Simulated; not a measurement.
# Al20Au7 (Au on 26 % of the Al sites, one arrangement): core-level shifts, part 3 of 3

Aim: core-level shifts of both metals in Al20Au7 (Au on 26 % of the Al sites, one arrangement), site by site. Spin–orbit coupling is left out of the bands throughout.

DFT, PBEsol, plane-wave PAW, default files, scalar-relativistic.

So far. Step 3 (Valence states): The largest force component on a free atom is 0.002 eV/Å, so the atoms are at rest for these settings too. At the Fermi level the DOS is 6.41 states/eV a cell, and on the broadened curves Al 3p holds 52 % of the total there.

### 4. Core holes

XPS shifts tell sites apart. Each chosen atom gets a core hole in a self-consistent pass of its own.

input.yaml reads:

```yaml
crystal:
  lattice:
    - [-0.5626566937, 5.8524707429, 5.8409984619]
    - [5.7969793108, -0.4809226366, 5.7592644049]
    - [5.8101334712, 5.7838908463, -0.494076797]
  atoms:
    - { symbol: Au, position: [0.0042077187, 0.0094553449, -0.0101486503] }
    - { symbol: Al, position: [-0.006002665, -0.0056740209, 0.3283233835] }
    - { symbol: Al, position: [0.0098073061, -0.0017340474, 0.6649281188] }
    - { symbol: Al, position: [0.0002564555, 0.3373312585, -0.0046433562] }
    - { symbol: Al_h, position: [-0.001275256, 0.3282246269, 0.3329032396] }
    - { symbol: Al, position: [0.0023941881, 0.3336176809, 0.6638147671] }
    - { symbol: Al, position: [-0.002439282, 0.6752229701, 0.0103135362] }
    - { symbol: Au, position: [-0.0140951837, 0.653563521, 0.35657015] }
    - { symbol: Al_h, position: [-0.0018134833, 0.6735964159, 0.6703471991] }
    - { symbol: Al, position: [0.3338735345, -0.0106297555, 0.0084913944] }
    - { symbol: Al, position: [0.3337375044, 0.0107319477, 0.3393283988] }
    - { symbol: Au, position: [0.3517512073, -0.0398083881, 0.6910174286] }
    - { symbol: Au_h, position: [0.3228887624, 0.3301947183, -0.0071282512] }
    - { symbol: Au_h, position: [0.322777184, 0.3389117086, 0.3474494508] }
    - { symbol: Al, position: [0.3376756664, 0.3145934356, 0.6687348833] }
    - { symbol: Al_h, position: [0.343590791, 0.6375393208, 0.0168062714] }
    - { symbol: Al, position: [0.3231233761, 0.6704627321, 0.3402152938] }
    - { symbol: Al, position: [0.3302916652, 0.6573505935, 0.6701214773] }
    - { symbol: Al, position: [0.6653797584, 0.027967409, -6.70571e-05] }
    - { symbol: Au, position: [0.6638250547, -0.0055996702, 0.3372906182] }
    - { symbol: Al, position: [0.670625048, 0.001078711, 0.668116998] }
    - { symbol: Au_h, position: [0.6785417848, 0.3737477554, -0.0421698463] }
    - { symbol: Al, position: [0.6601140647, 0.3312231466, 0.3154205454] }
    - { symbol: Al, position: [0.661334303, 0.3382515847, 0.6552611352] }
    - { symbol: Al, position: [0.6755442017, 0.6821802991, -0.0067082781] }
    - { symbol: Al, position: [0.6649506539, 0.6626507938, 0.3310790572] }
    - { symbol: Al, position: [0.6689356412, 0.6755499078, 0.6543320925] }
kpoints:
  mp_grid: { grid: [4, 4, 4] }
scf:
  occupations: { method: fermi_dirac, width: 0.08 }
  n_extra_bands: 27
hamiltonian:
  xc: pbesol
  pseudopotentials: { kind: paw }
output:
  forces: true
  core_levels:
    shells: { Al_h: "2p", Au_h: "4f" }
    counted_from: fermi_level
    add_spin: false
```

Command:

```bash
> dft run input.yaml --threads 4 --pin off --max-ram 14336MiB --backend cpu --events-out ev --progress --plain --runs-dir out
```

Numbers of over 12 decimals in the logs are rounded to 6 here.

The program printed:

```text
[...]
Crystal: 27 atoms, lattice volume = 443.372 Å³
Basis set: ecut = 420 eV, 8647 PW (Γ), exchange–correlation on 120×120×120 points (8 copies of the dense FFT grid, shifted against one another)
Bands: 124, of which v1, the nominal top of the filled ones, is band 97 counted from 1 (96 counted from 0)
Symmetry: 1 space group operations
[...]
k-points: 36 of 64 (time reversal used)
[...]
SCF iter   1: F=—  HF=-101545.415475 eV  |F-HF|=—  |Δ(HF+E_count)|=         —  Δρ=3.06e-3  dr2=7.07e-2  ethr=1.77e-3  ⟨swp⟩=6.2  Hψ=17920  notcnv=0  defer=142
[...]
SCF iter   8: F=-101545.404499 eV  HF=-101545.404499 eV  |F-HF|=2.15e-9  |Δ(HF+E_count)|=   3.15e-8  Δρ=9.19e-7  dr2=4.56e-9  ethr=5.18e-11  ⟨swp⟩=3.0  Hψ=11605  notcnv=0
SCF 1 converged in 8 iterations: F = -101545.404499 eV  dr2 = 4.56e-9
[...]
── core hole 1/6: 2p of Al_h 4 ──
── 2p of Al_h 4: 73.093 eV over the cell without the hole, in 10 iterations ──
── core hole 2/6: 2p of Al_h 8 ──
── 2p of Al_h 8: 72.844 eV over the cell without the hole, in 10 iterations ──
── core hole 3/6: 4f of Au_h 12 ──
── 4f of Au_h 12: 86.122 eV over the cell without the hole, in 11 iterations ──
── core hole 4/6: 4f of Au_h 13 ──
── 4f of Au_h 13: 86.136 eV over the cell without the hole, in 11 iterations ──
── core hole 5/6: 2p of Al_h 15 ──
── 2p of Al_h 15: 73.212 eV over the cell without the hole, in 10 iterations ──
── core hole 6/6: 4f of Au_h 21 ──
── 4f of Au_h 21: 86.329 eV over the cell without the hole, in 10 iterations ──
SCF converged after 8 iterations
Free energy (F): -101545.404499 eV
[...]
Internal energy: -101545.258744 eV  (E = F + TS)
E sigma→0 (E₀):  -101545.331622 eV
Entropy (-TS):   -0.145755 eV (-5.398 meV/atom)
Fermi energy:    11.763017 eV
[...]
--- Forces (eV/Å), atoms counted from 1 ---
  atom   1  Au      -0.00087279    -0.00034272    -0.00126256
  atom   2  Al       0.00012236     0.00022378     0.00054467
  atom   3  Al      -0.00131812    -0.00073639     0.00012525
  atom   4  Al      -0.00044519     0.00041255     0.00018790
  atom   5  Al_h    -0.00130376    -0.00000198     0.00124459
  atom   6  Al       0.00034268     0.00047756     0.00048155
  atom   7  Al      -0.00032215     0.00030006    -0.00216598
  atom   8  Au       0.00070448    -0.00097668     0.00066458
  atom   9  Al_h    -0.00049321    -0.00072693     0.00021922
  atom  10  Al       0.00088783     0.00007359     0.00080071
  atom  11  Al      -0.00062149    -0.00069819     0.00042747
  atom  12  Au      -0.00009124    -0.00057205     0.00098388
  atom  13  Au_h    -0.00001273     0.00075415    -0.00051201
  atom  14  Au_h     0.00056530     0.00019419    -0.00034324
  atom  15  Al       0.00120579     0.00128928    -0.00080908
  atom  16  Al_h    -0.00039739    -0.00004968    -0.00009064
  atom  17  Al       0.00035094    -0.00040694     0.00085793
  atom  18  Al      -0.00023069     0.00068183     0.00012205
  atom  19  Al       0.00052695    -0.00085620    -0.00125762
  atom  20  Au       0.00024879     0.00188394    -0.00042363
  atom  21  Al       0.00045942     0.00032147    -0.00003701
  atom  22  Au_h    -0.00044149    -0.00066074    -0.00064911
  atom  23  Al      -0.00043263    -0.00105170     0.00097334
  atom  24  Al       0.00080195     0.00011561    -0.00046320
  atom  25  Al       0.00015242     0.00085584    -0.00010953
  atom  26  Al       0.00004375    -0.00007763     0.00042211
  atom  27  Al       0.00058302    -0.00044402     0.00008421
  max |Σ_I F_I| component: 1.80e-5 eV/Å
--- Band table (eV; the first three rows and the last of 36) ---
  k-point 0: bands = [... 93 lower, 11.4064, 11.4491, 11.5376, 11.6777, 11.7869, 12.0378, 12.1661, 12.5520, ... 23 higher]
  k-point 1: bands = [... 93 lower, 10.9180, 11.2454, 11.4664, 11.5437, 12.0332, 12.2113, 12.3485, 12.4094, ... 23 higher]
  k-point 2: bands = [... 93 lower, 11.1165, 11.2226, 11.7738, 11.9622, 12.0076, 12.1741, 12.2430, 12.4585, ... 23 higher]
  k-point 35: bands = [... 93 lower, 10.5497, 10.8996, 10.9608, 11.0817, 11.2363, 11.5313, 11.6280, 11.6993, ... 23 higher]
--- Core levels from the Fermi level (as output.core_levels.counted_from types it; a hole's nearest image at 8.2 Å) ---
  the holes have no spin, as output.core_levels.add_spin types it
  atom         alike  shell      binding/eV   shift/eV difference/eV images/eV   SCF
  Al_h 4           1     2p          73.093     +0.000        73.093         –    10
  Al_h 8           1     2p          72.844     -0.250        72.844         –    10
  Au_h 12          1     4f          86.122     +0.000        86.122         –    11
  Au_h 13          1     4f          86.136     +0.014        86.136         –    11
  Al_h 15          1     2p          73.212     +0.118        73.212         –    10
  Au_h 21          1     4f          86.329     +0.207        86.329         –    10
  the dataset of Al_h with a 2p hole: scattering error 0.001 eV (0.004 eV in the local channel); free atom: scalar-relativistic, large and small components
  the two lines of Al_h's 2p: 2p1/2 +0.276 eV and 2p3/2 -0.138 eV off its levels, 1 : 2 in strength
  the dataset of Au_h with a 4f hole: scattering error 0.003 eV; free atom: scalar-relativistic, large and small components
  the two lines of Au_h's 4f: 4f5/2 +2.084 eV and 4f7/2 -1.563 eV off its levels, 3 : 4 in strength
```

It took 13 min on 4 threads of Intel Xeon at 2.50GHz (Skylake/Cascade Lake), shared host; peak memory 2.4 GiB.

Levels are total-energy differences with one electron taken from the core. The electron goes to the Fermi level, so the difference is a binding energy from E_F. The hole's nearest image is 8.2 Å away, and the holes carry no spin, so absolute levels are rough.

| atom | region | shell | level (eV) | shift (eV) | j lines (eV) | doubts |
| --- | --- | --- | --- | --- | --- | --- |
| Al5 | - | 2p | 73.09 | -0.12 | 73.37 / 72.96 | - |
| Al9 | - | 2p | 72.84 | -0.37 | 73.12 / 72.71 | - |
| Au13 | - | 4f | 86.12 | -0.21 | 88.21 / 84.56 | - |
| Au14 | - | 4f | 86.14 | -0.19 | 88.22 / 84.57 | - |
| Al16 | - | 2p | 73.21 | +0.00 | 73.49 / 73.07 | - |
| Au22 | - | 4f | 86.33 | +0.00 | 88.41 / 84.77 | - |

Levels of p, d and f shells are means over their two j lines, weighted by degeneracy; the splitting comes from the atom's own solve. Shifts count from the last listed atom of each element.

The Al 2p lines of the listed atoms alone (other atoms of the cell aren't counted), as Gaussians 0.3 eV wide, no depth weighting. Intensity against Al 2p level; read off at these points:

Al 2p level (eV), intensity (%) and a bar:
```
    72.00          0 
    72.20          0 
    72.40          3 #
    72.60         33 ##########
    72.80         61 ##################
    73.00         98 #############################
    73.04        100 ##############################
    73.20         64 ###################
    73.40         43 #############
    73.60         20 ######
    73.80          1 
    74.00          0
```

The Au 4f lines of the listed atoms alone (other atoms of the cell aren't counted), as Gaussians 0.8 eV wide, no depth weighting. Table of intensity by Au 4f level; read off at these points:

Au 4f level (eV), intensity (%) and a bar:
```
   83.250          0 
   83.500          1 
   83.750          4 #
   84.000         20 ######
   84.250         56 #################
   84.500         93 ############################
   84.636        100 ##############################
   84.750         94 ############################
   85.000         58 #################
   85.250         22 #######
   85.500          5 #
   85.750          1 
   86.000          0 
   86.250          0 
   86.500          0 
   86.750          0 
   87.000          0 
   87.250          1 
   87.500          6 ##
   87.750         24 #######
   88.000         55 #################
   88.250         75 ######################
   88.500         62 ##################
   88.750         31 #########
   89.000          9 ###
   89.250          2 #
   89.500          0 
   89.750          0
```

### 5. What came out

| Property | Result |
| --- | --- |
| spread of the Al level over the listed sites | 0.37 eV |
| spread of the Au level over the listed sites | 0.21 eV |
| strongest listed peak within 13 eV of the zero, at 1486.7 eV | 5.8 eV binding, mostly Au 5d |
| strongest listed peak within 13 eV of the zero, at 21.2 eV | 5.8 eV binding, mostly Au 5d |
| Au 5d centre of the filled part | -5.48 eV (9.6 states an atom) |

What this shows: Over the listed sites the core levels spread as follows: Al 0.37 eV and Au 0.21 eV. Among the sites run, the most bound Al 2p level is that of Al16, bonded to 5 Al and 4 Au; the least bound, 0.37 eV shallower, that of Al9, bonded to 10 Al and 1 Au. Among the sites run, the most bound Au 4f level is that of Au22, bonded to 8 Al and 4 Au; the least bound, 0.21 eV shallower, that of Au13, bonded to 10 Al and 2 Au. At 21.2 eV the valence spectrum has its highest listed peak within 10.8 eV at 5.8 eV (Au 5d). At 1486.7 eV the valence spectrum has its highest listed peak within 12.7 eV at 5.8 eV (Au 5d). The shell named is the one with most of the intensity, cross sections included, not always the one with most states there. Semilocal functionals put filled localised shells such as Au 5d too near the top of the filled states. Spin–orbit coupling is left out, which matters for the heavy atoms here. Shifts mix charge transfer, volume and screening, so their sign doesn't give the direction of charge flow by itself.

[Logs are printed without paths, hosts, clocks, repeated set-up lines and the standing remarks that a program may print on its own settings, such as how far it seeks lower states.]

[Hosts, paths, dates, database ids (printed as entryN), source tags and the programs' standing remarks are cut or masked in the printed files.]

[Maps of the electrostatic potential energy from the program leave out the sawtooth potential of an applied field or a dipole correction, so their vacuum need not be flat; work functions include it.]
